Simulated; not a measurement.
# Al(111) / 1 × (1 Au(111), 1 Al(111)) / Al(111): do interface resistances add?

Do coherent reflections add up in Al(111) / 1 × (1 Au(111), 1 Al(111)) / Al(111)?

Program: an electronic-structure code. Level of theory: plane-wave DFT, PBE, PAW files; ballistic transport by layer matching (Landauer), zero bias. Results are calculated unless marked as measured.

## (1) The structure

The cell holds 9 atoms: 8 Al and 1 Au. Cell: a = 2.862 Å, b = 2.862 Å, c = 21.087 Å, α = 90.0°, β = 90.0°, γ = 120.0°. It derives from Al and Au. Regions: lead, 8 atoms (8 Al); films, 1 atom (1 Au). The structure is stacked along c, and the current runs across the ab planes.

## (2) With 1 film

The film is laid into the lead at the lead's in-plane lattice, and the cell closes on the lead's own image. The mesh across the current, 30×30, is finer than the density's, because channels open and close sharply across the zone. Energies from -1 to 1 eV in steps of 0.036 eV cover the slope of the Fermi function at 300 K, so the program can form a conductance.

The input, input.yaml:

```yaml
crystal:
  lattice:
    - [2.862347037, 0.0, 0.0]
    - [-1.4311735185, 2.4788652485, 0.0]
    - [0.0, 0.0, 21.0867089144]
  atoms:
    - { symbol: Al, position: [0.0, 0.0, 0.0554163426] }
    - { symbol: Al, position: [0.3333333333, 0.6666666667, 0.1662490277] }
    - { symbol: Al, position: [0.6666666667, 0.3333333333, 0.2770817128] }
    - { symbol: Al, position: [0.0, 0.0, 0.3879143979] }
    - { symbol: Au, position: [0.3333333333, 0.6666666667, 0.5] }
    - { symbol: Al, position: [0.6666666667, 0.3333333333, 0.6120856021] }
    - { symbol: Al, position: [0.0, 0.0, 0.7229182872] }
    - { symbol: Al, position: [0.3333333333, 0.6666666667, 0.8337509723] }
    - { symbol: Al, position: [0.6666666667, 0.3333333333, 0.9445836574] }
kpoints:
  mp_grid: { grid: [15, 15, 2] }
hamiltonian:
  xc: pbe
scf:
  occupations: { method: fermi_dirac, width: 0.1 }
output:
  transmission: { leads: [[0, 1]], kmesh: [30, 30], e_range: [-1.0, 1.0], de: 0.036 }
  write_potential: true
  write_density: true
  volumetric_format: npy
  elf: true
```

Launch:

```
> dft run input.yaml --threads 4 --pin off --max-ram 8192MiB --backend cpu --events-out ev --progress --plain --runs-dir out
```

Numbers of over 12 decimals in the logs are rounded to 6 here.

The program printed:

```text
Engine: dft, aarch64-unknown-linux-gnu
Pseudopotentials: kind: paw
Pseudopotential: Al, paw, valence charge 3, recommended cutoff 420 eV (normal), Al.paw
Pseudopotential: Au, paw, valence charge 19, recommended cutoff 420 eV (normal), Au.paw
Functional definition: PBE
  parameter kappa = 0.804
  parameter beta = 0.066725
  exchange = pbe_x(kappa = kappa, mu = beta*pi^2/3)
  correlation = pbe_c(beta = beta)
Crystal: 9 atoms, lattice volume = 149.618 Å³
Basis set: ecut = 420 eV, 2963 PW (Γ)
Bands: 31, of which v1, the nominal top of the filled ones, is band 22 counted from 1 (21 counted from 0)
Symmetry: 12 space group operations
Space group: P-3m1 (ITA 164), of the structure as read, at distance tolerance 5.3e-5 Å
k-points: 54 of 450
Non-local potential: Al, projectors of the file, l = 0: 2, l = 1: 2, l = 2: 1
Non-local potential: Au, projectors of the file, l = 0: 3, l = 1: 2, l = 2: 2, l = 3: 1
PAW form: soft (Blöchl's): semilocal exchange-correlation on the pseudo side does not see the compensation charge
PAW one-centre angular grid: Al, 110 points (default); XC on 64 Gauss nodes
PAW one-centre angular grid: Au, 590 points (default); XC on 64 Gauss nodes
Initial density: superposition of atomic densities (neutral atoms: chi_scale 0, normalization atom), corrected by the library's trained network
Initial wavefunctions: pseudopotential atomic-orbital guess
Functional: x = pbe(κ = 0.804, μ = 0.219515), c = pbe(β = 0.066725)
SCF iter   1: F=—  HF=-17449.754682 eV  |F-HF|=—  |Δ(HF+E_count)|=         —  Δρ=1.86e-3  dr2=3.64e-2  ethr=1.77e-3  ⟨swp⟩=7.6  Hψ=8419  notcnv=0  defer=6
preconditioner: auto → Kerker (q_TF=auto, 2.216 Å⁻¹)  [metal: Δε(μ)=0.010 eV  Ē_g=7.662 eV  σ=0.100 eV  W_gap=0.03  n_scr=14 (ndim 8)  ℏωp=18.0 eV  f_vac=0.000  D(μ)=3.36/eV (n_scr^D=12)]
SCF iter   2: F=—  HF=-17449.754578 eV  |F-HF|=—  |Δ(HF+E_count)|=   1.04e-4  Δρ=7.65e-4  dr2=1.23e-2  ethr=8.46e-5  ⟨swp⟩=1.0  Hψ=2106  notcnv=0  defer=6
SCF iter   3: F=—  HF=-17449.754339 eV  |F-HF|=—  |Δ(HF+E_count)|=   2.39e-4  Δρ=2.81e-4  dr2=2.00e-3  ethr=2.86e-5  ⟨swp⟩=1.0  Hψ=1610  notcnv=0  defer=6
SCF iter   4: F=—  HF=-17449.754259 eV  |F-HF|=—  |Δ(HF+E_count)|=   7.95e-5  Δρ=6.76e-5  dr2=1.90e-5  ethr=4.66e-6  ⟨swp⟩=1.0  Hψ=1611  notcnv=0  defer=6
SCF iter   5: F=—  HF=-17449.754256 eV  |F-HF|=—  |Δ(HF+E_count)|=   3.19e-6  Δρ=1.40e-5  dr2=3.52e-6  ethr=4.42e-8  ⟨swp⟩=2.1  Hψ=2430  notcnv=0  defer=6
SCF iter   6: F=—  HF=-17449.754256 eV  |F-HF|=—  |Δ(HF+E_count)|=   1.89e-7  Δρ=4.21e-6  dr2=1.76e-7  ethr=8.18e-9  ⟨swp⟩=1.2  Hψ=1623  notcnv=0  defer=6
SCF iter   7: F=-17449.754256 eV  HF=-17449.754256 eV  |F-HF|=1.50e-9  |Δ(HF+E_count)|=   9.79e-9  Δρ=1.07e-6  dr2=2.25e-9  ethr=2.33e-10  ⟨swp⟩=6.3  Hψ=4385  notcnv=0
SCF 1 converged in 7 iterations: F = -17449.754256 eV  dr2 = 2.25e-9
  greatest PAW one-centre occupation: 1.000 electrons in one spin orbital (limit 2), on the Au atom at site 4 (counted from 0), in its partial waves of l = 0
transmission: 255 of 2548 steps passed
transmission: 515 of 2548 steps passed
[...]
transmission: 2548 of 2548 steps passed
SCF converged after 7 iterations
Free energy (F): -17449.754256 eV
Harris-Foulkes:  -17449.754256 eV  (|F-HF|=1.50e-9)
Internal energy: -17449.641885 eV  (E = F + TS)
E sigma→0 (E₀):  -17449.698070 eV
Entropy (-TS):   -0.112370 eV (-12.486 meV/atom)
Fermi energy:    9.475003 eV
--- Per-component energies (eV) ---
  E_band       = -313.619241
  E_kinetic    = 786.133078
  E_local      = -11537.691927  (includes V_loc(G=0)·N_el)
  E_nonlocal   = 154.955764
  E_hartree    = 5590.007856
  E_xc         = -546.188234
  E_vxc        = -507.397003  (∫ρ·V_xc dr)
  E_paw        = -13444.480432  (= ΣΔE_a)
  E_vpaw       = -389.640394  (= ΣTr[D̂ρ^β])
  E_aug_tail   = 0.001439  (compensation charges beyond the density's cutoff)
  E_ewald      = 1547.620571
  E_smearing   = -0.112370  (= −TS)
  E_closure    = 0.000000  (closes the sum)
  Σ components = -17449.754256   (vs F -17449.754256, Δ=0.00e0)
--- Band table (eV; the first three rows and the last of 54) ---
  k-point 0: bands = [... 18 lower, 6.7554, 7.3012, 10.2604, 10.8155, 14.2309, 14.8648, 18.5067, 19.2678, ... 5 higher]
  k-point 1: bands = [... 18 lower, 5.8150, 8.4450, 8.9820, 12.1940, 12.7822, 16.3491, 17.0390, 20.2024, ... 5 higher]
  k-point 2: bands = [... 18 lower, 6.9400, 7.3871, 10.3901, 10.8976, 14.3366, 14.9298, 18.1542, 18.3984, ... 5 higher]
  k-point 53: bands = [... 18 lower, 7.4623, 7.4623, 7.6917, 8.1397, 8.1397, 8.2437, 8.9222, 9.8137, ... 5 higher]
--- Transmission ---
  basis      : 61 plane waves across, 28 finite elements along
  points     : 91, standing for a mesh of 30 x 30
  filling    : by the input's occupations and mesh, since the crystals that have channels conduct as metals do. If one of these is a semiconductor, that mesh has misplaced its level
  energies   : 56 from -1.000000 to 0.980000 eV about the Fermi level, 0.036000 eV apart; the leads are filled to 0.000000 eV, and channels, transmission and decay are at 0.008000 eV
  crystal 0  : Al1, at the sites [0, 1], period 2.3371 Å, over 18.70 Å; its Hamiltonian steps by up to 10.5 meV
    offset         : up to 0.0000 Å between an atom of the period and one for which it stands
    filled         : 16.0 meV over the level at which it is neutral
    channels       : 1.341111e0 a spin
    conductance    : 1.4766e15 S/m² at 300 K; may be off by some 0.0 % by where its bands' edges are placed, 3.7 % from the k-mesh, 0.3 % from the distance to neutral
    slowest decay  : 0.0061 /Å at (0.3333, 0.3000)
  junction   : crystal 0 to crystal 0, 0.70 to 19.45 Å
    transmission   : 8.490369e-1 a spin
    conductance    : 9.2703e14 S/m² at 300 K (9.5161e14 on every other point, 9.2627e14 on every other energy)
    error estimate : 0.1 % from the energy spacing and 0.0 % from band edges of the leads and from resonances (wavevectors taken as independent; lower de), 2.7 % from the k-mesh, 1.8 % from the steps of its leads' Hamiltonians or their offsets (lay more layers), 0.0 % from the distance to neutral
    resistance     : 4.0148e-4 Ω µm² beyond half of each lead's own
```

Wall time 48 s (4 threads of Arm Neoverse V2, shared host); peak memory 0.54 GiB.

This step gave:

```
free energy                                                                : -17449.7543 eV
energy at zero smearing                                                    : -17449.6981 eV
Fermi energy                                                               : 9.475 eV
cell area                                                                  : 7.095 Å²
step of the lead's potential                                               : 10.5 meV
ballistic conductance of the lead                                          : 1.48e15 S/m²
estimated errors of the lead's conductance                                 : 0, 3.7, 0.3 % (band edges, k-mesh, distance from neutral)
lead conductance per cell                                                  : 1.352 G₀
conductance of the junction                                                : 9.27e14 S/m²
junction conductance per cell                                              : 0.8489 G₀
estimated errors of the junction's conductance                             : 0.1, 0, 2.7, 1.8, 0 % (energy step, band edges, k-mesh, leads' steps, distance from neutral)
area resistance that the stack adds (contact term taken off, spin by spin) : 0.4015 fΩ m²
```

Per spin. The transmission, zone mean by energy, zero at the Fermi level:

```
energy (eV)  transmission, zone mean
     -1.000                    0.904
     -0.928                    0.919
     -0.856                    0.920
     -0.820                    0.921
     -0.784                    0.920
     -0.712                    0.918
     -0.676                    0.918
     -0.604                    0.909
     -0.532                    0.888
     -0.460                    0.878
     -0.388                    0.876
     -0.316                    0.867
     -0.244                    0.852
     -0.172                    0.825
     -0.100                    0.841
     -0.028                    0.852
      0.008                    0.849
      0.080                    0.847
      0.152                    0.864
      0.224                    0.883
      0.296                    0.891
      0.332                    0.896
      0.368                    0.892
      0.440                    0.893
      0.512                    0.913
      0.584                    0.924
      0.656                    0.917
      0.692                    0.913
      0.764                    0.926
      0.836                    0.935
      0.908                    0.941
      0.980                    0.941
```

Per spin. Open channels, zone mean, lead against energy, zero at the Fermi level:

energy (eV), open channels, zone mean, lead and a bar from the least value:
```
   -1.000       1.24 
   -0.892       1.27 ###
   -0.820       1.28 ####
   -0.712       1.27 ###
   -0.640       1.28 ####
   -0.532       1.25 #
   -0.424       1.24 
   -0.352       1.25 #
   -0.244       1.30 ######
   -0.136       1.29 ####
   -0.064       1.34 ##########
    0.008       1.34 ##########
    0.044       1.35 ###########
    0.116       1.39 ###############
    0.224       1.44 ###################
    0.332       1.46 #####################
    0.404       1.43 ##################
    0.512       1.47 ######################
    0.620       1.51 ##########################
    0.692       1.47 ######################
    0.800       1.52 ###########################
    0.872       1.51 ##########################
    0.980       1.55 ##############################
```

Transmission over k1 and k2. At 0.0080 eV from the Fermi level.

Values, 12 rows by 16 columns, each cell a mean:
```
0.59 0.53 0.88 0.95 0.96 0.95 0.87 0.71 0.56 0.81 1.01 0.91 0.52 0.62 0.95 0.99
0.57 0.98 1.00 0.94 0.99 1.00 0.97 0.97 0.99 0.86 0.72 0.83 0.18 0.03 0.32 0.91
0.94 0.95 0.95 0.99 1.00 0.99 0.99 0.99 0.98 0.96 0.95 0.95 0.63 0.20 0.14 0.63
0.90 0.97 1.00 1.00 0.98 0.96 0.95 0.95 0.97 0.99 1.00 0.99 0.95 0.86 0.88 0.95
0.56 0.96 0.97 1.00 0.98 0.93 0.88 0.86 0.89 0.94 0.98 1.00 0.96 0.89 0.66 0.97
0.62 0.80 0.98 0.98 0.98 0.94 0.87 0.82 0.81 0.86 0.93 0.98 0.99 0.97 0.90 0.55
0.81 0.63 0.93 0.96 0.99 0.98 0.93 0.86 0.82 0.84 0.90 0.96 0.99 0.98 0.98 0.66
0.70 0.99 0.70 0.93 0.98 1.00 0.98 0.95 0.91 0.90 0.92 0.96 0.99 1.00 0.97 0.90
0.94 0.64 0.60 0.81 0.94 0.98 0.99 0.99 0.98 0.97 0.97 0.98 0.99 1.00 0.98 0.95
0.90 0.29 0.02 0.11 0.70 0.90 0.95 0.97 0.97 1.00 1.00 1.00 0.99 0.95 0.96 0.95
0.69 0.91 0.37 0.09 0.48 0.95 0.67 0.79 0.93 0.97 0.97 0.99 0.95 0.99 0.99 0.65
0.84 0.88 0.71 0.80 0.85 0.89 0.75 0.74 0.60 0.70 0.69 0.93 0.94 0.83 0.57 0.50
```
Columns: k1 (b1) from -0.5 to 0.467; rows upwards: k2 (b2) from -0.5 to 0.467.

Open channels over k1 and k2. At 0.0080 eV from the Fermi level.

Values, 12 rows by 16 columns, each cell a mean:
```
1.72 1.37 1.95 1.63 1.00 1.32 1.79 1.60 1.60 1.87 2.00 2.00 1.60 1.76 2.00 2.00
1.48 1.99 1.87 1.12 1.00 1.00 1.01 1.41 1.79 1.89 1.65 1.92 1.07 0.21 1.31 2.00
1.40 1.24 1.00 1.00 1.00 1.00 1.00 1.00 1.00 1.00 1.35 1.40 1.36 0.93 0.88 1.79
1.40 1.03 1.00 1.00 1.00 1.00 1.00 1.00 1.00 1.00 1.00 1.00 1.20 1.79 2.00 2.00
1.69 1.67 1.03 1.00 1.00 1.00 1.00 1.00 1.00 1.00 1.00 1.00 1.08 1.75 1.73 2.00
1.72 1.75 1.56 1.00 1.00 1.00 1.00 1.00 1.00 1.00 1.00 1.00 1.00 1.45 1.84 1.63
2.00 1.63 1.95 1.20 1.00 1.00 1.00 1.00 1.00 1.00 1.00 1.00 1.00 1.05 1.65 1.57
1.57 2.00 1.65 1.55 1.00 1.00 1.00 1.00 1.00 1.00 1.00 1.00 1.00 1.00 1.04 1.81
1.59 1.91 1.80 1.69 1.00 1.00 1.00 1.00 1.00 1.00 1.00 1.00 1.00 1.00 1.00 1.00
1.59 1.43 0.25 0.63 1.69 1.59 1.56 1.40 1.00 1.00 1.00 1.00 1.00 1.05 1.43 1.80
1.79 2.00 1.39 0.69 1.79 1.95 1.81 1.71 1.89 1.47 1.13 1.00 1.04 1.73 1.99 1.59
2.00 2.00 1.65 1.71 1.57 1.73 1.84 1.89 1.71 1.76 1.59 1.29 1.20 1.73 1.59 1.61
```
Columns: k1 (b1) from -0.5 to 0.467; rows upwards: k2 (b2) from -0.5 to 0.467.

Electrostatic potential energy in the ca plane at fractional y = 0.667, with atoms of Al and Au within 0.2 Å of it. With pseudopotentials it is smooth inside the atoms' cores, unlike the true potential.

Ten even steps from '0' (-35 eV) to '9' (11 eV), each cell a mean:
```
67999999999866899876789999999986678987678999
67999999999766899876789999999986678987678999
78998777899877899987899975589987789998789998
99997565789999999999999620038999999999999986
99986687689999999999998400016999999999999975
99986687689999999999998400006999999999999976
99997565689999999999999610038999999999999986
78998767899888899987899864579998789998789998
```
Columns run along c (16.0 Å, from fractional 0.06 to 0.82 of the cell; values clipped at the 3rd and 97th percentile), rows up along a (2.9 Å). Atoms in or near the plane, at fractional coordinates: Al at (0.17, 0.33), Au at (0.50, 0.33).

ELF in the ca plane at fractional y = 0.667, with atoms of Al and Au within 0.2 Å of it. It is the smooth field of the valence electrons, not physical close to the nuclei.

Ten even steps from '0' (0.07) to '9' (0.71), each cell a mean:
```
67666788666667888886653222223456788888766667
66666788666667888886653222223456788888666667
88777777767888766788753344433467887667887677
88787312677887544578753467753468875446888774
77885010488886422468743579964357753235788871
77885020488886422467743579974357753235788871
88787201687887533578753467753468864346888774
88777767777888766788753345533468886667887777
```
Columns run along c (16.0 Å, from fractional 0.06 to 0.82 of the cell), rows up along a (2.9 Å). Atoms in or near the plane, at fractional coordinates: Al at (0.17, 0.33), Au at (0.50, 0.33).

Valence density in the ca plane at fractional y = 0.667, with atoms of Al and Au within 0.2 Å of it. It is the smooth field of the valence electrons, not physical close to the nuclei.

Ten steps, logarithmic in the rise over the least value, from '0' (0 e/Å³) to '9' (13 e/Å³), each cell a mean:
```
11111111111111111111111122221111111111111111
11111111111111111111111122211111111111111111
11111111111111111111111245532111111111111111
11111101111111110111112478863111111011111111
11111000111111100011112589974211110001111110
11111000111111000011112589974211110001111110
11111100111111100111112478863111111011111111
11111111111111111111111245532111111111111111
```
Columns run along c (16.0 Å, from fractional 0.06 to 0.82 of the cell), rows up along a (2.9 Å). Atoms in or near the plane, at fractional coordinates: Al at (0.17, 0.33), Au at (0.50, 0.33).

The lead's potential steps by 10 meV from period to period, small in itself. The program estimates the junction's conductance to 2.7 % from the k-mesh, 0 % from the leads' distance from neutral and 1.8 % from their steps.

By hand: 1/G − 1/G_lead = 1/0.9270 − 1/1.477 = 0.401 fΩ m² with G in 10¹⁵ S/m².

## (3) With 2 films, k-mesh 15×15×1, bilayers 2

The stack now holds 2 films; the k-mesh follows the cell, and the energies span -0.27 to 0.27 eV.

System of this step: Al(111) / 2 × (1 Au(111), 1 Al(111)) / Al(111). The cell holds 11 atoms: 9 Al and 2 Au. Its edges and angles: a = 2.862 Å, b = 2.862 Å, c = 25.867 Å, α = 86.8°, β = 93.2°, γ = 120.0°. It derives from Al and Au. Regions: lead, 8 atoms (8 Al); films, 3 atoms (2 Au and 1 Al). The structure is stacked along c, and the current runs across the ab planes.

The input, input.yaml:

```yaml
crystal:
  lattice:
    - [2.862347037, 0.0, 0.0]
    - [-1.4311735185, 2.4788652485, 0.0]
    - [-1.4311735185, 0.8262884162, 25.8137418445]
  atoms:
    - { symbol: Al, position: [0.0150894859, 0.9849105141, 0.0452684578] }
    - { symbol: Al, position: [0.3786017912, 0.6213982088, 0.1358053735] }
    - { symbol: Al, position: [0.7421140964, 0.2578859036, 0.2263422892] }
    - { symbol: Al, position: [0.1056264016, 0.8943735984, 0.3168792049] }
    - { symbol: Au, position: [0.4694798675, 0.5305201325, 0.4084396025] }
    - { symbol: Al, position: [0.8333333333, 0.1666666667, 0.5] }
    - { symbol: Au, position: [0.1971867992, 0.8028132008, 0.5915603975] }
    - { symbol: Al, position: [0.561040265, 0.438959735, 0.6831207951] }
    - { symbol: Al, position: [0.9245525703, 0.0754474297, 0.7736577108] }
    - { symbol: Al, position: [0.2880648755, 0.7119351245, 0.8641946265] }
    - { symbol: Al, position: [0.6515771807, 0.3484228193, 0.9547315422] }
kpoints:
  mp_grid: { grid: [15, 15, 1] }
hamiltonian:
  xc: pbe
scf:
  occupations: { method: fermi_dirac, width: 0.1 }
output:
  transmission:
    leads: [[0, 1]]
    kmesh: [30, 30]
    e_range: [-0.27, 0.27]
    de: 0.036
  write_potential: true
  write_density: true
  volumetric_format: npy
```

The program printed:

```text
[...]
--- Transmission ---
  basis      : 61 plane waves across, 33 finite elements along
  points     : 241, standing for a mesh of 30 x 30
[...]
filled         : 20.1 meV over the level at which it is neutral
    channels       : 1.354444e0 a spin
[...]
slowest decay  : 0.0620 /Å at (0.3000, 0.3000)
  junction   : crystal 0 to crystal 0, 0.70 to 24.17 Å
    transmission   : 7.994266e-1 a spin
[...]
resistance     : 4.9762e-4 Ω µm² beyond half of each lead's own
[key lines of the parts left out:]
SCF converged after 6 iterations
Free energy (F): -31136.946244 eV
Fermi energy:    10.448491 eV
```

Elapsed: 65 s, on 4 threads; peak memory 0.72 GiB; 3.9 min of CPU time.

Numbers from this step:

* free energy: -31136.9462 eV
* energy at zero smearing: -31136.8836 eV
* Fermi energy: 10.45 eV
* step of the lead's potential: 7.5 meV
* estimated errors of the lead's conductance: 0, 3.8, 0.4 % (band edges, k-mesh, distance from neutral)
* lead conductance per cell: 1.353 G₀
* conductance of the junction: 8.51e14 S/m²
* junction conductance per cell: 0.7798 G₀
* estimated errors of the junction's conductance: 0.3, 0, 2.7, 1.6, 0.8 % (energy step, band edges, k-mesh, leads' steps, distance from neutral)
* area resistance that the stack adds (contact term taken off, spin by spin): 0.4976 fΩ m²

Per spin. Transmission, zone mean against energy, zero at the Fermi level:

```
energy (eV)  transmission, zone mean
     -0.270                    0.761
     -0.234                    0.779
     -0.198                    0.754
     -0.162                    0.746
     -0.126                    0.741
     -0.090                    0.757
     -0.054                    0.762
     -0.018                    0.772
      0.018                    0.799
      0.054                    0.793
      0.090                    0.794
      0.126                    0.793
      0.162                    0.793
      0.198                    0.791
      0.234                    0.801
      0.270                    0.813
```

The conductance of the junction is 8.5e14 S/m², 8.1 % under the 9.3e14 S/m² of the last finished run.

[end of part 1 of 2]

[Logs are printed without paths, hosts, clocks, repeated set-up lines and the standing remarks that a program may print on its own settings, such as how far it seeks lower states.]

[Hosts, paths, dates, database ids (printed as entryN), source tags and the programs' standing remarks are cut or masked in the printed files.]
